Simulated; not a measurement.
## How settings change the result for generalised stacking fault on (112) of a Nb-Li solid solution (54 atoms)

Aim: see how far forces, energy and pressure of generalised stacking fault on (112) of a Nb-Li solid solution (54 atoms) move when the settings change, and what each change costs. A setting counts as converged where the r.m.s. difference of forces stays under 1 % of the r.m.s. force.

Calculated with an electronic-structure code; Kohn-Sham DFT, PBE, PAW (set soft_2), plane waves.

### Step 1. The structure

The cell holds 54 atoms: 30 Nb and 24 Li. Cell: a = 8.820 Å, b = 4.801 Å, c = 25.206 Å, α = 90.0°, β = 86.1°, γ = 90.0°. It derives from Nb and Li. Bcc Nb lattice (a = 3.3949 Å, the value set for the mixture), cell with z along [112], 3 x 1 x 3 periods; the third cell vector is tilted by 0.583 of 1/2<111> (its sense, twinning or antitwinning, isn't checked) and lengthened by 0.2 Å, so the cell holds one fault; displaced by a Gaussian of 0.01 Å; 24 of 54 Nb sites given to Li at random (lattice constant by Vegard's rule between Nb and Li).

Limits known from the start: The cell is under 6 Å thick along one periodic direction, so every atom has periodic images of itself close by, which move with it. The host structure and its lattice constant were typed by rule, without a check against the phase diagram.

### Step 2. Plane-wave single point

This run is the reference for what follows, at a cutoff of 420 eV.

File input.yaml:

```yaml
crystal:
  lattice:
    - [8.82021, 0.0, 0.0]
    - [0.0, 4.80111, 0.0]
    - [1.715, 0.0, 25.14732]
  atoms:
    - { symbol: Nb, position: [0.47534, 0.99947, 0.99218] }
    - { symbol: Nb, position: [0.13936, 0.00111, 0.99115] }
    - { symbol: Li, position: [0.80825, 0.00176, 0.9917] }
    - { symbol: Nb, position: [0.76828, 0.49721, 0.05379] }
    - { symbol: Nb, position: [0.43445, 0.50134, 0.05439] }
    - { symbol: Li, position: [0.1012, 0.50079, 0.05474] }
    - { symbol: Li, position: [0.86684, 0.00146, 0.10948] }
    - { symbol: Li, position: [0.53287, 0.00013, 0.11046] }
    - { symbol: Nb, position: [0.19927, 0.99986, 0.11033] }
    - { symbol: Nb, position: [0.63523, 0.49904, 0.16508] }
    - { symbol: Li, position: [0.30374, 0.5014, 0.16508] }
    - { symbol: Li, position: [0.96761, 0.49827, 0.1651] }
    - { symbol: Nb, position: [0.73557, 0.99869, 0.22063] }
    - { symbol: Nb, position: [0.40196, 0.00201, 0.21994] }
    - { symbol: Li, position: [0.0674, 0.99825, 0.21994] }
    - { symbol: Li, position: [0.83573, 0.50004, 0.27551] }
    - { symbol: Li, position: [0.5017, 0.49971, 0.27512] }
    - { symbol: Li, position: [0.16745, 0.50076, 0.27439] }
    - { symbol: Li, position: [0.60217, 0.00071, 0.33064] }
    - { symbol: Li, position: [0.26904, 0.00508, 0.33017] }
    - { symbol: Li, position: [0.93658, 0.99838, 0.3307] }
    - { symbol: Nb, position: [0.70331, 0.50104, 0.38487] }
    - { symbol: Nb, position: [0.37033, 0.49757, 0.3858] }
    - { symbol: Li, position: [0.03462, 0.49898, 0.38556] }
    - { symbol: Nb, position: [0.80368, 0.00098, 0.44071] }
    - { symbol: Nb, position: [0.46946, 0.00081, 0.44102] }
    - { symbol: Li, position: [0.13507, 0.00361, 0.44099] }
    - { symbol: Nb, position: [0.56931, 0.501, 0.49625] }
    - { symbol: Nb, position: [0.23653, 0.4988, 0.49601] }
    - { symbol: Li, position: [0.90228, 0.50142, 0.49596] }
    - { symbol: Nb, position: [0.67078, 0.99869, 0.55094] }
    - { symbol: Nb, position: [0.33599, 0.00473, 0.54988] }
    - { symbol: Nb, position: [0.00381, 0.00037, 0.55086] }
    - { symbol: Nb, position: [0.77124, 0.50211, 0.60604] }
    - { symbol: Li, position: [0.43697, 0.50218, 0.6064] }
    - { symbol: Li, position: [0.10342, 0.50218, 0.60614] }
    - { symbol: Nb, position: [0.53734, 0.99371, 0.6612] }
    - { symbol: Li, position: [0.20541, 0.99922, 0.66148] }
    - { symbol: Li, position: [0.87161, 0.00199, 0.66046] }
    - { symbol: Nb, position: [0.63878, 0.49864, 0.71581] }
    - { symbol: Li, position: [0.30708, 0.50163, 0.71604] }
    - { symbol: Nb, position: [0.97299, 0.50192, 0.71598] }
    - { symbol: Nb, position: [0.73991, 0.99908, 0.77107] }
    - { symbol: Nb, position: [0.40629, 0.99828, 0.77183] }
    - { symbol: Nb, position: [0.07371, 0.00102, 0.77176] }
    - { symbol: Nb, position: [0.50662, 0.50165, 0.82658] }
    - { symbol: Nb, position: [0.17071, 0.50277, 0.82574] }
    - { symbol: Li, position: [0.83887, 0.50352, 0.82697] }
    - { symbol: Nb, position: [0.60492, 0.00143, 0.88108] }
    - { symbol: Nb, position: [0.27372, 0.00151, 0.88147] }
    - { symbol: Nb, position: [0.93775, 0.00062, 0.88076] }
    - { symbol: Nb, position: [0.70675, 0.49809, 0.93645] }
    - { symbol: Li, position: [0.37253, 0.50147, 0.93643] }
    - { symbol: Li, position: [0.0401, 0.50072, 0.93671] }
kpoints:
  mp_grid: { grid: [2, 4, 1] }
hamiltonian:
  xc: pbe
scf:
  occupations: { method: cold, width: 0.15 }
output:
  forces: true
  stress: true
  populations: true
  dos:
    method: { smearing: { sigma: 0.1 } }
    de: 0.1
    projected: { site_lists: { Li: [Li], Nb: [Nb] } }
  eigenvalues: true
  write_density: true
  write_potential: true
  volumetric_format: npy
```

Command:

```bash
dft run input.yaml --threads 8 --pin off --max-ram 15872MiB --backend cpu --events-out ev --progress --plain --runs-dir out
```

Numbers of over 12 decimals in the logs are rounded to 6 here.

Log:

```text
Engine: dft, x86_64-unknown-linux-gnu
Pseudopotentials: kind: paw
Pseudopotential: Nb, paw, valence charge 13, recommended cutoff 420 eV (normal), Nb.paw
Pseudopotential: Li, paw, valence charge 3, recommended cutoff 420 eV (normal), Li.paw
Functional definition: PBE
  parameter kappa = 0.804
  parameter beta = 0.066725
  exchange = pbe_x(kappa = kappa, mu = beta*pi^2/3)
  correlation = pbe_c(beta = beta)
Crystal: 54 atoms, lattice volume = 1064.908 Å³
Basis set: ecut = 420 eV, 20757 PW (Γ), exchange–correlation on 120×72×360 points (8 copies of the dense FFT grid, shifted against one another)
Bands: 285, of which v1, the nominal top of the filled ones, is band 231 counted from 1 (230 counted from 0)
Symmetry: 1 space group operations
Space group: P1 (ITA 1), of the structure as read, at distance tolerance 1.0e-4 Å
k-points: 6 of 8 (time reversal used)
Non-local potential: Nb, projectors of the file, l = 0: 3, l = 1: 2, l = 2: 2, l = 3: 1
Non-local potential: Li, projectors of the file, l = 0: 3, l = 1: 2, l = 2: 1
PAW form: soft (Blöchl's): semilocal exchange-correlation on the pseudo side does not see the compensation charge
PAW one-centre angular grid: Nb, 590 points (default); XC on 64 Gauss nodes
PAW one-centre angular grid: Li, 110 points (default); XC on 64 Gauss nodes
Initial density: superposition of atomic densities (neutral atoms: chi_scale 0, normalization atom), corrected by the library's trained network
Initial wavefunctions: pseudopotential atomic-orbital guess
Functional: x = pbe(κ = 0.804, μ = 0.219515), c = pbe(β = 0.066725)
SCF iter   1: F=—  HF=-141452.074712 eV  |F-HF|=—  |Δ(HF+E_count)|=         —  Δρ=9.06e-3  dr2=3.25e1  ethr=1.77e-3  ⟨swp⟩=9.5  Hψ=7549  notcnv=0
preconditioner: auto → Kerker (q_TF=auto, 2.374 Å⁻¹)  [metal: Δε(μ)=0.004 eV  Ē_g=2.503 eV  σ=0.150 eV  W_gap=0.02  n_scr=234 (ndim 8)  ℏωp=15.0 eV  f_vac=0.000  D(μ)=72.22/eV (n_scr^D=790)]
SCF iter   2: F=—  HF=-141451.948255 eV  |F-HF|=—  |Δ(HF+E_count)|=   1.26e-1  S|Δr|=    0.00e0  Δρ=3.82e-3  dr2=4.57e0  ethr=1.77e-3  ⟨swp⟩=1.0  Hψ=1968  notcnv=0
SCF iter   3: F=—  HF=-141451.906048 eV  |F-HF|=—  |Δ(HF+E_count)|=   4.22e-2  S|Δr|=    0.00e0  Δρ=1.06e-3  dr2=3.04e-2  ethr=9.88e-4  ⟨swp⟩=1.0  Hψ=1560  notcnv=0
SCF iter   4: F=—  HF=-141451.904867 eV  |F-HF|=—  |Δ(HF+E_count)|=   1.18e-3  S|Δr|=    0.00e0  Δρ=4.18e-4  dr2=7.55e-3  ethr=6.59e-6  ⟨swp⟩=2.0  Hψ=1821  notcnv=0
SCF iter   5: F=—  HF=-141451.904476 eV  |F-HF|=—  |Δ(HF+E_count)|=   3.91e-4  S|Δr|=    0.00e0  Δρ=1.05e-4  dr2=4.81e-4  ethr=1.64e-6  ⟨swp⟩=2.0  Hψ=1748  notcnv=0
SCF iter   6: F=—  HF=-141451.904456 eV  |F-HF|=—  |Δ(HF+E_count)|=   1.93e-5  S|Δr|=    0.00e0  Δρ=4.18e-5  dr2=6.91e-5  ethr=1.04e-7  ⟨swp⟩=2.0  Hψ=2040  notcnv=0
SCF iter   7: F=—  HF=-141451.904329 eV  |F-HF|=—  |Δ(HF+E_count)|=   1.27e-4  S|Δr|=    0.00e0  Δρ=1.24e-5  dr2=9.10e-6  ethr=1.49e-8  ⟨swp⟩=2.0  Hψ=2169  notcnv=0
SCF iter   8: F=—  HF=-141451.904329 eV  |F-HF|=—  |Δ(HF+E_count)|=   3.37e-7  S|Δr|=    0.00e0  Δρ=3.75e-6  dr2=4.70e-7  ethr=1.97e-9  ⟨swp⟩=2.0  Hψ=1909  notcnv=0
SCF iter   9: F=-141451.904329 eV  HF=-141451.904329 eV  |F-HF|=6.66e-8  |Δ(HF+E_count)|=   3.06e-8  S|Δr|=    0.00e0  Δρ=1.28e-6  dr2=8.21e-8  ethr=2.16e-11  ⟨swp⟩=16.0  Hψ=10520  notcnv=0
SCF 1 converged in 9 iterations: F = -141451.904329 eV  dr2 = 8.21e-8
  greatest PAW one-centre occupation: 1.000 electrons in one spin orbital (limit 2), on the Li atom at site 47 (counted from 0), in its partial waves of l = 0
SCF converged after 9 iterations
Stability not checked: this state was not tested for a lower state beside it, because cold or Methfessel-Paxton smearing, or corrected tetrahedra, fill the levels in a way that the test cannot read (fill_not_monotonic; see scf.lower_state_search)
Free energy (F): -141451.904329 eV
Harris-Foulkes:  -141451.904329 eV  (|F-HF|=6.66e-8)
Internal energy: -141451.875840 eV  (E = F + TS)
E sigma→0 (E₀):  -141451.894832 eV
Entropy (-TS):   -0.028489 eV (-0.528 meV/atom)
Fermi energy:    9.197455 eV
--- Per-component energies (eV) ---
  E_band       = -6988.849814
  E_kinetic    = 12198.028632
  E_local      = -53535.375517  (includes V_loc(G=0)·N_el)
  E_nonlocal   = 2820.688746
  E_hartree    = 20830.396982
  E_xc         = -5439.225424
  E_vxc        = -6606.711960  (∫ρ·V_xc dr)
  E_paw        = -92704.436000  (= ΣΔE_a)
  E_vpaw       = -3526.245589  (= ΣTr[D̂ρ^β])
  E_aug_tail   = 0.000571  (compensation charges beyond the density's cutoff)
  E_ewald      = -25621.953830
  E_smearing   = -0.028489  (= −TS)
  E_closure    = -0.000000  (closes the sum)
  Σ components = -141451.904329   (vs F -141451.904329, Δ=0.00e0)
--- Forces (eV/Å), atoms counted from 1 ---
  atom   1  Nb     0.03160783     0.02278458    -0.03951895
  atom   2  Nb     1.42681202    -0.01223514     0.45125661
  atom   3  Li    -0.01298030    -0.06541522    -0.08342879
  atom   4  Nb    -1.86717563     0.08413881    -0.15413312
  atom   5  Nb     0.21282273    -0.02149818    -0.06178902
  atom   6  Li    -0.01299456    -0.00211049     0.06834275
  atom   7  Li    -0.10192041    -0.03972623     0.05461839
  atom   8  Li     0.43129104    -0.00010167    -0.14923961
  atom   9  Nb     1.51847209     0.01923379    -1.42204370
  atom  10  Nb    -0.25196088    -0.01055777     0.12100328
  atom  11  Li    -0.22845461    -0.00533194     0.07736792
  atom  12  Li     0.01689418     0.01023788    -0.12392213
  atom  13  Nb    -2.01603456     0.01693381    -1.15765460
  atom  14  Nb     1.77269680    -0.01084099    -1.11109018
[...]
atom  53  Li    -0.28758657    -0.01018594     0.20439556
  atom  54  Li     0.06235172     0.00095665     0.12008613
  max |Σ_I F_I| component: 2.44e-5 eV/Å
--- Stress (GPa, compression-positive) ---
      -11.476700       0.027453       0.261303
        0.027453      -9.576642       0.045782
        0.261303       0.045782     -10.256079
  P = ⅓ Tr σ = -10.4365 GPa (-104.365 kbar)
--- Band table (eV; the first three rows and the last of 6) ---
  k-point 0: bands = ["-45.8887", "-45.8335", "-45.7334", "-45.7098", [... 269 levels ...], "10.9559", "11.0241", "11.0698", "11.1356", "11.1518", "11.2445", "11.2585", "11.2810", "11.3332", "11.3454", "11.4028", "11.4678"]
[...]
--- Löwdin populations: 54 sites ---
  site symbol       q [e]
     0     Nb     13.0432
     1     Nb     13.2215
     2     Li      2.6352
[...]
53     Li      2.6279
  spilling = 0.008207 (of n_electrons = 462.000000)
```

Run time: 38 s. Hardware: 8 threads of AMD EPYC 7B13 (Zen 3), shared host; peak memory 5.8 GiB; 4.9 min of CPU time.

Reading the cycles: dr2 is the Hartree energy of the density residual (eV), the measure of convergence; HF is the Harris–Foulkes estimate of the energy, which meets the free energy F at convergence.

Numbers from this run:

| Quantity | Value |
| --- | --- |
| free energy | -141451.9043 eV |
| free energy per atom | -2619.4797 eV/atom |
| SCF cycles | 9 |
| pressure | -10.44 GPa |
| r.m.s. force component | 0.5075 eV/Å |
| longest force | 2.514 eV/Å |
| Fermi energy | 9.197 eV |
| levels partly filled by over 2 per cent | 58 |
| spilling of the projection | 0.008207 |

The r.m.s. force component of 0.51 eV/Å and the pressure of -10 GPa set the scale for the differences below.

### Step 3. Functional LDA

LDA has no gradient correction and tends to overbind.

This step: Kohn-Sham DFT, LDA, PAW (set soft_2), plane waves.

input.yaml, the sections that differ from step 2:

```yaml
hamiltonian:
  xc: lda
output:
  forces: true
  stress: true
  populations: true
  dos:
    method: { smearing: { sigma: 0.15 } }
    de: 0.1
    projected: { site_lists: { Li: [Li], Nb: [Nb] } }
  eigenvalues: true
# crystal, kpoints, scf: as in step 2
```

Log:

```text
[...]
Crystal: 54 atoms, lattice volume = 1064.908 Å³
Basis set: ecut = 420 eV, 20757 PW (Γ)
Bands: 285, of which v1, the nominal top of the filled ones, is band 231 counted from 1 (230 counted from 0)
Symmetry: 1 space group operations
[...]
k-points: 6 of 8 (time reversal used)
[...]
SCF iter   1: F=—  HF=-138081.841314 eV  |F-HF|=—  |Δ(HF+E_count)|=         —  Δρ=1.13e-2  dr2=4.11e1  ethr=1.77e-3  ⟨swp⟩=9.3  Hψ=7227  notcnv=0
[...]
SCF iter   8: F=—  HF=-138081.410299 eV  |F-HF|=—  |Δ(HF+E_count)|=   4.31e-7  S|Δr|=    0.00e0  Δρ=3.95e-6  dr2=6.66e-7  ethr=1.64e-9  ⟨swp⟩=2.0  Hψ=1700  notcnv=0
SCF iter   9: F=-138081.410299 eV  HF=-138081.410299 eV  |F-HF|=4.52e-8  |Δ(HF+E_count)|=   4.67e-8  S|Δr|=    0.00e0  Δρ=1.22e-6  dr2=5.86e-8  ethr=2.16e-11  ⟨swp⟩=12.2  Hψ=6804  notcnv=0
SCF 1 converged in 9 iterations: F = -138081.410299 eV  dr2 = 5.86e-8
[...]
SCF converged after 9 iterations
[...]
Free energy (F): -138081.410299 eV
[...]
Internal energy: -138081.381874 eV  (E = F + TS)
E sigma→0 (E₀):  -138081.400824 eV
Entropy (-TS):   -0.028425 eV (-0.526 meV/atom)
Fermi energy:    8.963858 eV
Step filling:    the computed levels leave a gap of 0.0017 eV = 0.0 smearing widths at the electron count; against every level under it full and every level over it empty, smearing changes F+E_penalty+E_count by -19.259 meV and its σ→0 estimate by -9.784 meV
[...]
Σ components = -138081.410299   (vs F -138081.410299, Δ=0.00e0)
--- Forces (eV/Å), atoms counted from 1 ---
  atom   1  Nb    -0.09764427     0.02034584    -0.04029842
  atom   2  Nb     1.65085091    -0.01181249     0.37383789
  atom   3  Li    -0.03323624    -0.06044597    -0.10888983
  atom   4  Nb    -2.15221509     0.08000650    -0.15334468
[...]
atom  54  Li     0.04361362     0.00056833     0.08309404
  max |Σ_I F_I| component: 1.14e-4 eV/Å
--- Stress (GPa, compression-positive) ---
      -16.006752       0.031636       0.203556
        0.031636     -14.089867       0.049756
        0.203556       0.049756     -14.799452
  P = ⅓ Tr σ = -14.9654 GPa (-149.654 kbar)
--- Band table (eV; the first three rows and the last of 6) ---
[...]
--- Löwdin populations: 54 sites ---
  site symbol       q [e]
     0     Nb     13.0520
     1     Nb     13.2391
     2     Li      2.6206
[...]
53     Li      2.6139
  spilling = 0.008097 (of n_electrons = 462.000000)
```

Run time: 35 s. Hardware: 8 threads; peak memory 5.7 GiB.

Forces differ from the reference by 97 meV/Å r.m.s., 19 % of their size; the pressure by -4.5 GPa.

### Step 4. Dispersion D3(BJ)

Semilocal functionals miss long-range dispersion, so a term for it is added. Such a term doesn't depend on the density, so the levels stay.

This step: Kohn-Sham DFT, PBE+D3(BJ), PAW (set soft_2), plane waves.

Changes to input.yaml since step 3:

```diff
@@ -10,3 +10,4 @@
 hamiltonian:
-  xc: lda
+  xc: pbe
+  dispersion: d3bj
 scf:
@@ -18,3 +19,3 @@
   dos:
-    method: { smearing: { sigma: 0.15 } }
+    method: { smearing: { sigma: 0.1 } }
     de: 0.1
```

Log:

```text
[...]
Crystal: 54 atoms, lattice volume = 1064.908 Å³
Basis set: ecut = 420 eV, 20757 PW (Γ), exchange–correlation on 120×72×360 points (8 copies of the dense FFT grid, shifted against one another)
Bands: 285, of which v1, the nominal top of the filled ones, is band 231 counted from 1 (230 counted from 0)
Symmetry: 1 space group operations
[...]
k-points: 6 of 8 (time reversal used)
[...]
SCF iter   1: F=—  HF=-141474.011457 eV  |F-HF|=—  |Δ(HF+E_count)|=         —  Δρ=9.06e-3  dr2=3.25e1  ethr=1.77e-3  ⟨swp⟩=9.5  Hψ=7549  notcnv=0
[...]
SCF iter   8: F=—  HF=-141473.841073 eV  |F-HF|=—  |Δ(HF+E_count)|=   3.37e-7  S|Δr|=    0.00e0  Δρ=3.75e-6  dr2=4.70e-7  ethr=1.97e-9  ⟨swp⟩=2.0  Hψ=1909  notcnv=0
SCF iter   9: F=-141473.841073 eV  HF=-141473.841073 eV  |F-HF|=6.67e-8  |Δ(HF+E_count)|=   3.07e-8  S|Δr|=    0.00e0  Δρ=1.28e-6  dr2=8.22e-8  ethr=2.16e-11  ⟨swp⟩=11.3  Hψ=6508  notcnv=0
SCF 1 converged in 9 iterations: F = -141473.841073 eV  dr2 = 8.22e-8
[...]
SCF converged after 9 iterations
[...]
Free energy (F): -141473.841073 eV
[...]
Internal energy: -141473.812585 eV  (E = F + TS)
E sigma→0 (E₀):  -141473.831577 eV
Entropy (-TS):   -0.028489 eV (-0.528 meV/atom)
Fermi energy:    9.197455 eV
[...]
Σ components = -141473.841073   (vs F -141473.841073, Δ=0.00e0)
--- Forces (eV/Å), atoms counted from 1 ---
  atom   1  Nb     0.02822711     0.02246703    -0.07005294
  atom   2  Nb     1.42855870    -0.01227810     0.41184760
  atom   3  Li    -0.01533458    -0.06551886    -0.09158844
  atom   4  Nb    -1.87088235     0.08427938    -0.17684308
[...]
atom  54  Li     0.06620412     0.00104694     0.10506871
  max |Σ_I F_I| component: 2.34e-5 eV/Å
--- Stress (GPa, compression-positive) ---
      -14.858774       0.027290       0.253412
        0.027290     -12.988296       0.045852
        0.253412       0.045852     -13.630278
  P = ⅓ Tr σ = -13.8258 GPa (-138.258 kbar)
--- Band table (eV; the first three rows and the last of 6) ---
[...]
--- Löwdin populations: 54 sites ---
  site symbol       q [e]
     0     Nb     13.0432
     1     Nb     13.2215
     2     Li      2.6352
[...]
53     Li      2.6279
  spilling = 0.008207 (of n_electrons = 462.000000)
```

Run time: 35 s. Hardware: 8 threads; peak memory 5.8 GiB; 4.5 min of CPU time.

Forces differ from the reference by 9.7 meV/Å r.m.s., 1.9 % of their size; the pressure by -3.4 GPa.

### Step 5. Cutoff 500 eV

The basis is enlarged, to see how much basis error the reference still holds. It goes from 420 to 500 eV.

This step: Kohn-Sham DFT, PBE, PAW (set soft_2), plane waves.

input.yaml, the sections that differ from step 4:

```yaml
hamiltonian:
  xc: pbe
output:
  forces: true
  stress: true
  populations: true
  dos:
    method: { smearing: { sigma: 0.08 } }
    de: 0.1
    projected: { site_lists: { Li: [Li], Nb: [Nb] } }
  eigenvalues: true
basis:
  ecutwfc: "500 eV"
# crystal, kpoints, scf: as in step 4
```

Log:

```text
[...]
Crystal: 54 atoms, lattice volume = 1064.908 Å³
Basis set: ecut = 500 eV, 27037 PW (Γ), exchange–correlation on 144×72×384 points (8 copies of the dense FFT grid, shifted against one another)
Bands: 285, of which v1, the nominal top of the filled ones, is band 231 counted from 1 (230 counted from 0)
Symmetry: 1 space group operations
[...]
k-points: 6 of 8 (time reversal used)
[...]
SCF iter   1: F=—  HF=-141452.094734 eV  |F-HF|=—  |Δ(HF+E_count)|=         —  Δρ=9.06e-3  dr2=3.26e1  ethr=1.77e-3  ⟨swp⟩=9.2  Hψ=7824  notcnv=0
[...]
SCF iter   8: F=—  HF=-141451.922154 eV  |F-HF|=—  |Δ(HF+E_count)|=   3.83e-7  S|Δr|=    0.00e0  Δρ=3.80e-6  dr2=5.11e-7  ethr=1.47e-9  ⟨swp⟩=2.0  Hψ=2075  notcnv=0
SCF iter   9: F=-141451.922154 eV  HF=-141451.922154 eV  |F-HF|=5.17e-8  |Δ(HF+E_count)|=   3.47e-8  S|Δr|=    0.00e0  Δρ=1.26e-6  dr2=6.73e-8  ethr=2.16e-11  ⟨swp⟩=11.5  Hψ=6638  notcnv=0
SCF 1 converged in 9 iterations: F = -141451.922154 eV  dr2 = 6.73e-8
[...]
SCF converged after 9 iterations
[...]
Free energy (F): -141451.922154 eV
[...]
Internal energy: -141451.893665 eV  (E = F + TS)
E sigma→0 (E₀):  -141451.912658 eV
Entropy (-TS):   -0.028489 eV (-0.528 meV/atom)
Fermi energy:    9.197396 eV
[...]
Σ components = -141451.922154   (vs F -141451.922154, Δ=0.00e0)
--- Forces (eV/Å), atoms counted from 1 ---
  atom   1  Nb     0.03151379     0.02278865    -0.03958992
  atom   2  Nb     1.42686088    -0.01223601     0.45124347
  atom   3  Li    -0.01296295    -0.06541774    -0.08347086
  atom   4  Nb    -1.86719636     0.08414621    -0.15411010
[...]
atom  54  Li     0.06234346     0.00095712     0.12006165
  max |Σ_I F_I| component: 4.08e-5 eV/Å
--- Stress (GPa, compression-positive) ---
      -11.478447       0.027444       0.261282
        0.027444      -9.578375       0.045771
        0.261282       0.045771     -10.257698
  P = ⅓ Tr σ = -10.4382 GPa (-104.382 kbar)
--- Band table (eV; the first three rows and the last of 6) ---
[...]
--- Löwdin populations: 54 sites ---
  site symbol       q [e]
     0     Nb     13.0431
     1     Nb     13.2215
     2     Li      2.6352
[...]
53     Li      2.6279
  spilling = 0.008209 (of n_electrons = 462.000000)
```

It took 45 s on 8 threads; peak memory 7.2 GiB.

Forces differ from the reference by 0.035 meV/Å r.m.s., 0.0069 % of their size, well within a tolerance of 1 %; the energy by -0.33 meV/atom.

(Part 1 of 2 ends here.)

[Logs are printed without paths, hosts, clocks, repeated set-up lines and the standing remarks that a program may print on its own settings, such as how far it seeks lower states.]

[Hosts, paths, dates, database ids (printed as entryN), source tags and the programs' standing remarks are cut or masked in the printed files.]
